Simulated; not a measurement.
Records of electronic-structure calculations.

### Relaxing wurtzite SiC, size series (396 atoms)

The cell holds 396 atoms: 198 Si and 198 C. Its edges and angles: a = 9.320 Å, b = 9.320 Å, c = 55.460 Å, α = 90.0°, β = 90.0°, γ = 120.0°. It derives from SiC (wurtzite), repeated 3×3×11. wurtzite SiC (a = 3.076 A, c = 5.048 A), 3 x 3 x 11 conventional cells; ideal positions; then relaxed.

* method: Kohn-Sham DFT, PBE, PAW (set soft_2), plane waves
* program: unnamed code
* settings of one run: cutoff 420 eV, 1×1×1 k-mesh, fixed occupations, threads 8, repeats 1×1×1
* cost: 3 runs, 17 min in all on 8 threads of Arm Neoverse V1, shared host (the runs of this entry)
* notes: One k-point samples the zone, so gaps and level spacings can miss the band edges. The program’s warnings: structure snapped to symmetry.
* energy change in the relaxation: -4.432 meV/atom
* r.m.s. displacement: 0.008 Å
* largest displacement: 0.008 Å
* free energy per atom: -443.4485 eV/atom
* density: 3.16 g/cm³
* pressure: 0.001098 GPa
* r.m.s. force component: 0.00038 eV/Å
* spacing of highest filled and lowest empty level: 2.322 eV
* wall time of the 3 DFT runs: 17 min

Relaxation lowers the energy by 4.43 meV/atom and moves atoms by 0.008 Å r.m.s.; the r.m.s. force component goes from 0.12 to 3.8e-4 eV/Å, the pressure goes from 4.2 to 0.0011 GPa, and the gap from 2.18 to 2.32 eV. Displacements are taken in the final cell, so they leave out its strain. By the final cutoffs no bond was broken or made. The cell grew by 1.9 % in volume.

[Hosts, paths, dates, database ids (printed as entryN), source tags and the programs' standing remarks are cut or masked in the printed files.]
